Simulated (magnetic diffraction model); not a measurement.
## Solving a magnetic structure from powder neutron data: ZnCr₃C

Space group Pm-3m (no. 221), a = 3.8860 Å.

| site | atom | x | y | z |
| --- | --- | --- | --- | --- |
| 1a | Zn | 0 | 0 | 0 |
| 3c | Cr | 1/2 | 0 | 1/2 |
| 1b | C | 1/2 | 1/2 | 1/2 |

The compound is invented for this exercise: a known structure type with other elements, its cell scaled to their sizes and not relaxed.

Only Cr is taken to order (form factors of Cr2+); orders and moment sizes are assumed, and not adapted to the symmetry. Radiation: neutrons of λ = 2.567 Å, 5° to 80°; isotropic B of 0.17 Å² (Zn), 0.23 Å² (Cr) and 0.34 Å² (C). The intensities are simulated: I ∝ L Σ (|F_N|² + |F_M⊥|²) for unpolarised neutrons, with F_M = 2.695 fm/μB × Σ f(s) S exp(2πi Q·r) exp(−B s²) at Q = H ± k (one set where k and −k are equivalent), only the part normal to Q counting and L = 1/(sin²θ cos θ). For collinear order S is the moment m, which repeats by lattice and centring translations R with the sign exp(−2πi k·R). Form factors are spin-only for 3d ions and dipole or tabulated for f ions, scattering lengths are Sears's of 1992, and absorption is left out. A label names one of the reflections at its angle. The strongest nuclear line in the range is 100, and lines under 0.2 are left out.

Above the ordering temperature:

```tsv
2θ (°)	index	I
38.57	(1 0 0)	26.3
55.69	(1 1 0)	100.0
69.79	(1 1 1)	63.0
```

Below it (cell unchanged):

| 2θ (°) | I |
| --- | --- |
| 38.57 | 29.5 |
| 55.69 | 102.3 |
| 69.79 | 69.8 |

**Question.** Find the propagation vector, then choose among these models:
A. collinear moments along [010], 0.89 μB on Cr; signs + at (1/2, 0, 1/2), + at (1/2, 1/2, 0), − at (0, 1/2, 1/2)
B. collinear moments along [111], 0.89 μB on Cr; signs + at (1/2, 0, 1/2), + at (1/2, 1/2, 0), + at (0, 1/2, 1/2)
C. collinear moments along [010], 0.89 μB on Cr; signs + at (1/2, 0, 1/2), + at (1/2, 1/2, 0), + at (0, 1/2, 1/2)
D. collinear moments along [111], 0.89 μB on Cr; signs + at (1/2, 0, 1/2), + at (1/2, 1/2, 0), − at (0, 1/2, 1/2)

No line moves, and magnetic intensity falls on nuclear lines such as the one at 69.79°, so the magnetic cell equals the chemical primitive cell: k = 0.

Magnetic intensity, observed (below minus above) and for each model:

| 2θ (°) | index | observed | A | B | C | D |
| --- | --- | --- | --- | --- | --- | --- |
| 38.57 | (1 0 0) | 3.2 | 15.9 | 3.2 | 3.2 | 11.7 |
| 55.69 | (1 1 0) | 2.3 | 6.9 | 2.3 | 2.3 | 8.4 |
| 69.79 | (1 1 1) | 6.8 | 0.8 | 6.8 | 6.8 | 0.8 |

Models B and C match alike on every line, so these data can't choose among them (such ties are often domains of one structure).

The structure used: k = (0 0 0), collinear moments along [010], 0.89 μB on Cr; signs + at (1/2, 0, 1/2), + at (1/2, 1/2, 0), + at (0, 1/2, 1/2).

[Logs are printed without paths, hosts, clocks, repeated set-up lines and the standing remarks that a program may print on its own settings, such as how far it seeks lower states.]
